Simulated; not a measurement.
## GeS2 monolayer (2H) under biaxial strain in the plane of the sheet

Wanted: the shifts of the zone-centre modes of GeS2 monolayer (2H) with strain.

Calculated with an electronic-structure code; DFT PBE, scalar-relativistic, plane waves, PAW; PAW set soft_1.

Report form: the programs' logs are mostly left out.

## 1. The starting structure

The cell holds 3 atoms: 1 Ge and 2 S. Cell: a = 3.470 Å, b = 3.470 Å, c = 30.000 Å, α = 90.0°, β = 90.0°, γ = 120.0°. Vacuum lies along c. The height across the vacuum is the one that the program set for its solve, not the one typed.

## 2. Relaxation

The cell and atoms are relaxed, since residual forces and stress would shift the frequencies. The program lengthens the typed cell of 20.0 Å along the normal to 30.0 Å, as its cut-off of the electrostatics needs, and moves no atom.

input.yaml reads:

```yaml
crystal:
  lattice:
    - [3.47, 0.0, 0.0]
    - [-1.735, 3.00511, 0.0]
    - [0.0, 0.0, 20.0]
  atoms:
    - { symbol: Ge, position: [0.333333, 0.666667, 0.5] }
    - { symbol: S, position: [0.666667, 0.333333, 0.5775] }
    - { symbol: S, position: [0.666667, 0.333333, 0.4225] }
  periodic: [true, true, false]
kpoints:
  mp_grid: { grid: [15, 15, 1] }
hamiltonian:
  xc: pbe
  pseudopotentials: { kind: paw, paw: { folder: soft_1 } }
scf:
  occupations: { method: gaussian, width: 0.1 }
output:
  forces: true
  stress: true
  eigenvalues: true
  write_density: true
  write_potential: true
  elf: true
  volumetric_format: npy
relax:
  adjacent_minimum: "off"
  f_tol: 0.005
  max_steps: 80
  cell: { stress_2d_tol: 0.02 }
```

Started as:

```bash
dft run input.yaml --threads 4 --pin off --max-ram 16384MiB --backend cpu --events-out ev --progress --plain --runs-dir out
```

Elapsed: 31 s, on 4 threads of Arm Neoverse V1, shared host; peak memory 0.62 GiB.

Relaxation path:

```
step  energy less that of the first step (eV)  largest force component (eV/Å)  volume (Å³)
   1                                   0.0000                          0.2683       312.83
   2                                  -0.0455                          0.2652       299.60
   3                                  -0.0108                          0.8606       297.21
   4                                  -0.0513                          0.0358       297.38
   5                                  -0.0514                          0.0006       297.58
  6*                                  -0.0509                          0.0010       297.58
```

Relaxation steps marked * repeat the geometry before them on a plane-wave basis chosen anew for their cell, so energy and pressure can jump there. Relaxation step 3 was tried and not accepted.

The run keeps the 12 symmetry operations that it works with, so distortions that break them were not tested.

```
cell as run  before  after  change
      a (Å)   3.470  3.384  -2.5 %
      b (Å)   3.470  3.384  -2.5 %
```

The atoms that moved most (Å, along periodic axes as changes of fractional coordinates times the final cell, across vacuum about the mean position):

```
atom     dx     dy      dz  length
  S2  0.000  0.000  -0.015   0.015
  S3  0.000  0.000   0.015   0.015
```

The relaxed structure:

```xyz
3
Lattice="3.3844 0.0000 0.0000 -1.6922 2.9309 0.0000 0.0000 0.0000 30.0000" Properties=species:S:1:pos:R:3
Ge    0.0000    1.9540   10.0000
S     1.6922    0.9770   11.5346
S     1.6922    0.9770    8.4654
```

This step gave:

| Item | Value |
| --- | --- |
| gap on the k-mesh | 0 eV |
| area per atom | 3.306 Å² |

ELF in the ac plane at fractional y = 0.333, with atoms of S within 0.2 Å of it. It is the smooth field of the valence electrons, not physical close to the nuclei.

Ten even steps from '_' (0.00) to '@' (0.85), each cell a mean:
```
__________________________________
__________________________________
__________________________________
__________________________________
__________________________________
__________________________________
__________________________________
__________________________________
__________________________________
__________________________________
__________________________________
__________________________________
____________________........______
::..______..--++##%%%%@@%%%%%%##++
##==..__..++%%@@@@%%++====**@@@@@@
++==------==++******++++++++******
++==------==**######++++++**######
##--..__..==%%@@@@%%**++**##@@@@@@
::________..::==**##########**++==
__________________________________
__________________________________
__________________________________
__________________________________
__________________________________
```
Columns run along a (3.4 Å), rows up along c (30.0 Å). Atoms in or near the plane, at fractional coordinates: S at (0.67, 0.38), S at (0.67, 0.28).

Valence density in the ac plane at fractional y = 0.333, with atoms of S within 0.2 Å of it. It is the smooth field of the valence electrons, not physical close to the nuclei.

Values in units of 1e-1 e/Å³, 24 rows by 14 columns, each cell a mean:
```
0.0 0.0 0.0 0.0 0.0 0.0 0.0 0.0 0.0 0.0 0.0 0.0 0.0 0.0
0.0 0.0 0.0 0.0 0.0 0.0 0.0 0.0 0.0 0.0 0.0 0.0 0.0 0.0
0.0 0.0 0.0 0.0 0.0 0.0 0.0 0.0 0.0 0.0 0.0 0.0 0.0 0.0
0.0 0.0 0.0 0.0 0.0 0.0 0.0 0.0 0.0 0.0 0.0 0.0 0.0 0.0
0.0 0.0 0.0 0.0 0.0 0.0 0.0 0.0 0.0 0.0 0.0 0.0 0.0 0.0
0.0 0.0 0.0 0.0 0.0 0.0 0.0 0.0 0.0 0.0 0.0 0.0 0.0 0.0
0.0 0.0 0.0 0.0 0.0 0.0 0.0 0.0 0.0 0.0 0.0 0.0 0.0 0.0
0.0 0.0 0.0 0.0 0.0 0.0 0.0 0.0 0.0 0.0 0.0 0.0 0.0 0.0
0.0 0.0 0.0 0.0 0.0 0.0 0.0 0.0 0.0 0.0 0.0 0.0 0.0 0.0
0.0 0.0 0.0 0.0 0.0 0.0 0.0 0.0 0.0 0.0 0.0 0.0 0.0 0.0
0.0 0.0 0.0 0.0 0.0 0.0 0.0 0.0 0.0 0.0 0.0 0.0 0.0 0.0
0.0 0.0 0.0 0.0 0.0 0.0 0.0 0.0 0.0 0.0 0.0 0.0 0.0 0.0
0.0 0.0 0.0 0.0 0.0 0.0 0.0 0.0 0.0 0.0 0.0 0.0 0.0 0.0
0.3 0.2 0.1 0.1 0.2 0.4 0.7 1.1 1.5 1.8 1.7 1.3 0.9 0.6
2.4 1.3 0.9 1.0 1.7 3.7 6.7 9.3 9.1 7.3 8.1 9.5 8.3 5.1
2.8 2.5 2.5 2.5 2.7 3.1 4.0 5.0 5.6 5.7 5.7 5.3 4.5 3.5
2.9 2.4 2.2 2.2 2.6 3.5 5.0 6.4 6.9 6.5 6.7 6.7 5.7 4.2
2.0 1.0 0.7 0.8 1.4 3.1 5.8 8.1 8.3 7.1 7.6 8.5 7.1 4.4
0.2 0.1 0.1 0.1 0.1 0.2 0.4 0.6 0.8 0.9 0.8 0.7 0.5 0.3
0.0 0.0 0.0 0.0 0.0 0.0 0.0 0.0 0.0 0.0 0.0 0.0 0.0 0.0
0.0 0.0 0.0 0.0 0.0 0.0 0.0 0.0 0.0 0.0 0.0 0.0 0.0 0.0
0.0 0.0 0.0 0.0 0.0 0.0 0.0 0.0 0.0 0.0 0.0 0.0 0.0 0.0
0.0 0.0 0.0 0.0 0.0 0.0 0.0 0.0 0.0 0.0 0.0 0.0 0.0 0.0
0.0 0.0 0.0 0.0 0.0 0.0 0.0 0.0 0.0 0.0 0.0 0.0 0.0 0.0
```
Columns run along a (3.4 Å), rows up along c (30.0 Å). Atoms in or near the plane, at fractional coordinates: S at (0.67, 0.38), S at (0.67, 0.28).

Electrostatic potential energy in the ac plane at fractional y = 0.333, with atoms of S within 0.2 Å of it. With pseudopotentials it is smooth inside the atoms' cores, unlike the true potential.

Ten even steps from '0' (-32 eV) to '9' (0 eV), each cell a mean:
```
99999999999999999
99999999999999999
99999999999999999
99999999999999999
99999999999999999
99999999999999999
99999999999999999
99999999999999999
99999999999999999
99999999999999999
99999999999999999
99999999999999999
99999999999999999
99999999999999999
89999885200000036
77666777655445677
77777777543333467
89999986321111247
99999999999999999
99999999999999999
99999999999999999
99999999999999999
99999999999999999
99999999999999999
```
Columns run along a (3.4 Å; values clipped at the 3rd and 97th percentile), rows up along c (30.0 Å). Atoms in or near the plane, at fractional coordinates: S at (0.67, 0.38), S at (0.67, 0.28).

## 3. Tight relaxation

Phonons need small forces and stress, so the relaxation is finished with tight tolerances on 15×15×1 k points.

input.yaml, the sections that differ from step 2:

```yaml
crystal:
  lattice:
    - [3.3843656698, 0.0, 0.0]
    - [-1.6921828349, 2.9309466457, 0.0]
    - [0.0, 0.0, 30.0]
  atoms:
    - { symbol: Ge, position: [0.3333333333, 0.6666666667, 0.3333333333] }
    - { symbol: S, position: [0.6666666667, 0.3333333333, 0.3844870163] }
    - { symbol: S, position: [0.6666666667, 0.3333333333, 0.2821796503] }
  periodic: [true, true, false]
scf:
  occupations: { method: methfessel_paxton, width: 0.2 }
relax:
  adjacent_minimum: "off"
  f_tol: 0.001
  max_steps: 60
  cell: { stress_2d_tol: 0.002 }
# kpoints, hamiltonian, output: as in step 2
```

Run time: 23 s. Hardware: 4 threads; peak memory 0.61 GiB.

Little changed from the start: no atom moved by 0.005 Å and no cell edge by 0.1 %.

Electrostatic potential energy in the ac plane at fractional y = 0.333, with atoms of S within 0.2 Å of it. With pseudopotentials it is smooth inside the atoms' cores, unlike the true potential.

Ten even steps from '0' (-32 eV) to '9' (0 eV), each cell a mean:
```
99999999999999999
99999999999999999
99999999999999999
99999999999999999
99999999999999999
99999999999999999
99999999999999999
99999999999999999
99999999999999999
99999999999999999
99999999999999999
99999999999999999
99999999999999999
99999999999999999
89999885200000036
77666777655445677
77777777543333467
89999986321111247
99999999999999999
99999999999999999
99999999999999999
99999999999999999
99999999999999999
99999999999999999
```
Columns run along a (3.4 Å; values clipped at the 3rd and 97th percentile), rows up along c (30.0 Å). Atoms in or near the plane, at fractional coordinates: S at (0.67, 0.38), S at (0.67, 0.28).

ELF in the ac plane at fractional y = 0.333, with atoms of S within 0.2 Å of it. It is the smooth field of the valence electrons, not physical close to the nuclei.

Ten even steps from '_' (0.00) to '@' (0.85), each cell a mean:
```
__________________________________
__________________________________
__________________________________
__________________________________
__________________________________
__________________________________
__________________________________
__________________________________
__________________________________
__________________________________
__________________________________
__________________________________
____________________........______
::..______..--++##%%%%@@%%%%%%##++
##==..__..++%%@@@@%%++====**@@@@@@
++==------==++******++++++++******
++==------++**######++++++**######
##--..__..==%%@@@@%%**++**##@@@@@@
::________..::==**##########**++==
__________________________________
__________________________________
__________________________________
__________________________________
__________________________________
```
Columns run along a (3.4 Å), rows up along c (30.0 Å). Atoms in or near the plane, at fractional coordinates: S at (0.67, 0.38), S at (0.67, 0.28).

Valence density in the ac plane at fractional y = 0.333, with atoms of S within 0.2 Å of it. It is the smooth field of the valence electrons, not physical close to the nuclei.

Ten steps, logarithmic in the rise over the least value, from '_' (0.00 × 1e-1 e/Å³) to '@' (9.89 × 1e-1 e/Å³), each cell a mean:
```
__________________________________
__________________________________
__________________________________
__________________________________
__________________________________
__________________________________
__________________________________
__________________________________
__________________________________
__________________________________
__________________________________
__________________________________
__________________________________
--::......::--==++++********++==--
##++++==++**##%%@@@@@@@@@@@@@@@@%%
################%%%%%%%%%%%%%%%%##
####******####%%%%@@@@@@@@@@@@%%%%
**++======++##%%@@@@@@@@@@@@@@@@%%
::..........::----============--::
__________________________________
__________________________________
__________________________________
__________________________________
__________________________________
```
Columns run along a (3.4 Å), rows up along c (30.0 Å). Atoms in or near the plane, at fractional coordinates: S at (0.67, 0.38), S at (0.67, 0.28).

The largest force component left is 0.42 meV/Å, within the tolerances set.

## 4. Zone-centre response at rest

Phonons follow from the second derivative of the energy, found here by linear response.

The modes at rest are the reference of the series.

input.yaml, the sections that differ from step 3:

```yaml
crystal:
  lattice:
    - [3.3840616871, 0.0, 0.0]
    - [-1.6920308435, 2.930683389, 0.0]
    - [0.0, 0.0, 30.0]
  atoms:
    - { symbol: Ge, position: [0.3333333333, 0.6666666667, 0.3333333333] }
    - { symbol: S, position: [0.6666666667, 0.3333333333, 0.3844891739] }
    - { symbol: S, position: [0.6666666667, 0.3333333333, 0.2821774928] }
  periodic: [true, true, false]
output:
  eigenvalues: true
phonons:
  method: dfpt
# kpoints, hamiltonian, scf: as in step 3
# relax: removed
```

Wall time 42 s (4 threads); peak memory 1.4 GiB; 2.7 min of CPU time.

This step gave:

| Property | Result |
| --- | --- |
| sum-rule residual before enforcement | 1.06e-5 eV/Å² |
| point group | -6m2 |
| highest optical mode at the zone centre (no LO-TO term) | 360.7 cm⁻¹ |
| lowest optical zone-centre mode | -194.4 cm⁻¹ |

Patterns of degenerate modes are one choice out of their space. Modes at Γ, with each element's share of the kinetic energy (negative means imaginary):

```
mode  frequency (cm⁻¹)  symmetry  Ge %  S %
   1            -194.4       E''     0  100
   2            -194.4       E''     0  100
   3               0.0  acoustic    53   47
   4               0.0  acoustic    53   47
   5               0.0  acoustic    53   47
   6             176.6        E'    47   53
   7             176.6        E'    47   53
   8             334.4      A2''    47   53
   9             360.7       A1'     0  100
```

Displacements in mode 1 (-194.4 cm⁻¹), the largest set to 1:
```
Ge1  0.00  0.00  0.00
S2   1.00  0.29  0.00
S3  -1.00 -0.29  0.00
```

Displacements in mode 9 (360.7 cm⁻¹), the largest set to 1:
```
Ge1  0.00  0.00  0.00
S2   0.00  0.00 -1.00
S3   0.00  0.00  1.00
```

Before it was imposed, the acoustic sum rule was missed by 1.1e-5 eV/Å². Small misses are needed for a sound result but don't prove that mesh and cutoff are converged. The lowest optical mode is imaginary, 194.4i cm⁻¹, so the energy falls along it.

## 5. Relaxation of a member: biaxial strain of +5 % in the plane of the sheet

The cell takes a biaxial strain of +5 % in the plane of the sheet. The cell is held, and the atoms relax in it.

input.yaml, the sections that differ from step 4:

```yaml
crystal:
  lattice:
    - [3.5532647715, 0.0, 0.0]
    - [-1.7766323857, 3.0772175585, 0.0]
    - [0.0, 0.0, 30.0]
  atoms:
    - { symbol: Ge, position: [0.3333333333, 0.6666666667, 0.3333333333] }
    - { symbol: S, position: [0.6666666667, 0.3333333333, 0.3843965071] }
    - { symbol: S, position: [0.6666666667, 0.3333333333, 0.2822701596] }
  periodic: [true, true, false]
output:
  forces: true
  stress: true
  eigenvalues: true
relax:
  adjacent_minimum: "off"
  f_tol: 0.001
  max_steps: 60
# kpoints, hamiltonian, scf: as in step 4
# phonons: removed
```

Run time: 16 s. Hardware: 4 threads; peak memory 0.63 GiB; 62 s of CPU time.

Hardly anything moved in the relaxation; the energy changed by under 0.2 meV an atom.

This step gave:

* area per atom: 3.645 Å²

The largest force component left is 0.037 meV/Å.

## 6. Zone-centre modes of the member: biaxial strain of +5 % in the plane of the sheet

The zone-centre modes follow for biaxial strain of +5 % in the plane of the sheet.

input.yaml, the sections that differ from step 5:

```yaml
crystal:
  lattice:
    - [3.5532647715, 0.0, 0.0]
    - [-1.7766323857, 3.0772175585, 0.0]
    - [0.0, 0.0, 30.0]
  atoms:
    - { symbol: Ge, position: [0.3333333333, 0.6666666667, 0.3333333333] }
    - { symbol: S, position: [0.6666666667, 0.3333333333, 0.3843288555] }
    - { symbol: S, position: [0.6666666667, 0.3333333333, 0.2823378112] }
  periodic: [true, true, false]
output:
  eigenvalues: true
phonons:
  method: dfpt
# kpoints, hamiltonian, scf: as in step 5
# relax: removed
```

It took 59 s on 4 threads; peak memory 1.5 GiB; 3.8 min of CPU time.

Numbers from this step:

```yaml
sum_rule_residual_before_enforcement: 2.87e-5 eV/Å²
highest_optical_mode_at_the_zone_centre_no_lo_to_term: 339.0 cm⁻¹
lowest_optical_zone_centre_mode: -222.1 cm⁻¹
```

Patterns of degenerate modes are one choice out of their space. The modes at Γ (shares of kinetic energy by element, %) (negative means imaginary):

```
mode  frequency (cm⁻¹)  symmetry  Ge %  S %
   1            -222.1       E''     0  100
   2            -222.1       E''     0  100
   3               0.0  acoustic    53   47
   4               0.0  acoustic    53   47
   5               0.0  acoustic    53   47
   6             143.8        E'    47   53
   7             143.8        E'    47   53
   8             314.0      A2''    47   53
   9             339.0       A1'     0  100
```

Displacements in mode 1 (-222.1 cm⁻¹), the largest set to 1:
```
Ge1  0.00  0.00  0.00
S2   1.00 -0.17  0.00
S3  -1.00  0.17  0.00
```

Displacements in mode 7 (143.8 cm⁻¹), the largest set to 1:
```
Ge1  0.88  0.00  0.00
S2  -1.00  0.00  0.00
S3  -1.00  0.00  0.00
```

The lowest optical mode is imaginary, 222.1i cm⁻¹, so the energy falls along it, and the highest lies at 339.0 cm⁻¹.

For the highest optical mode at the zone centre (no LO-TO term), step 4 gave 361 cm⁻¹; this run, with strain 5 %, gives 339 cm⁻¹ (-6 %).

[end of part 1 of 2]

[Logs are printed without paths, hosts, clocks, repeated set-up lines and the standing remarks that a program may print on its own settings, such as how far it seeks lower states.]

[Hosts, paths, dates, database ids (printed as entryN), source tags and the programs' standing remarks are cut or masked in the printed files.]
